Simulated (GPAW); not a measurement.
# Ir chain with two Pd atoms in line: current against bias, fitted and tested on a withheld row

System: Ir chain with two Pd atoms in line, 14 Ir and 2 Pd in the cell. Cell as run: a = 9.000, b = 9.000, c = 37.200 Å, angles 90.0, 90.0, 90.0°, 16 atoms. From the study “The basis that the transmission of an Ir chain with two Pd atoms in line needs”.

Method: GPAW LCAO, PAW setups; Landauer transmission from Green's functions with principal layers (ASE), zero bias; GPAW LCAO, PAW setups; Landauer transmission from Green's functions with principal layers (ASE), zero bias (GPAW 26.7.0). Settings shared by all rows: DZP basis, PBE, grid spacing 0.2 Å, smearing width 0.1 eV, energies (-3, 3, 0.075) eV, broadening 0.0001 eV, 1×1×2 SCF mesh, 10 k-points along the leads, period 11.5 Å, temperature 300 K. The geometry was built from estimated bond lengths and not relaxed, so the numbers describe this model structure. The run had no spin polarisation, so a magnetic state, which chains and small molecules with open shells often have, wasn't tested. Spin-orbit coupling is left out, which matters for the heavy atoms here. The currents use the zero-bias T(E) throughout, which holds only while the bias is small against the distance to the nearest feature.

Current through one cell, from the zero-bias transmission. not self-consistent under bias; the bias window is split evenly.

Computed values, one withheld:

```tsv
bias (V)	current (μA)
0.1	14.5
0.2	28.9
0.5	?
1	137.8
1.5	199.8
2	267.1
```

**Question.** Fit the rows given and predict the current at bias = 0.5 V.

**Law.** With a transmission fixed at zero bias and a window split evenly, the current is odd in the bias: the first term is the conductance and the next ones follow the change of the transmission across the window. In symbols, I = c1 V + c3 V³ + c5 V⁵, with current in μA.

**Fit.** Least squares on 5 rows gives c1 = 144.516, c3 = -7.9854 and c5 = 1.3111.

```tsv
bias (V)	computed	fit	computed − fit
0.1	14.5	14.44	0.06
0.2	28.9	28.84	0.06
1	137.8	137.84	-0.04
1.5	199.8	199.78	0.02
2	267.1	267.10	0.00
```

In this fit the linear term is a conductance of 1.87 G₀ (G₀ = 77.48 μS).

**Prediction.** At bias = 0.5 V the law predicts 71.30 μA. The computed value is 71.4 μA, 0.10 above the prediction (0.1 % of it). The row lies between fitted rows, so this is an interpolation. The miss is 2.3 times the rms residual of the fit, 0.04.

The run (GPAW, transmission, PBE, LCAO, Ir7Pd, 16 atoms, k-mesh 1×1×2, basis dzp, transverse mesh 1×1) took 1.9 min on 1 thread of AMD EPYC 9R45 (Zen 5), shared host.

[Logs are printed without paths, hosts, clocks, repeated set-up lines and the standing remarks that a program may print on its own settings, such as how far it seeks lower states.]

[Hosts, paths, dates, database ids (printed as entryN), source tags and the programs' standing remarks are cut or masked in the printed files.]
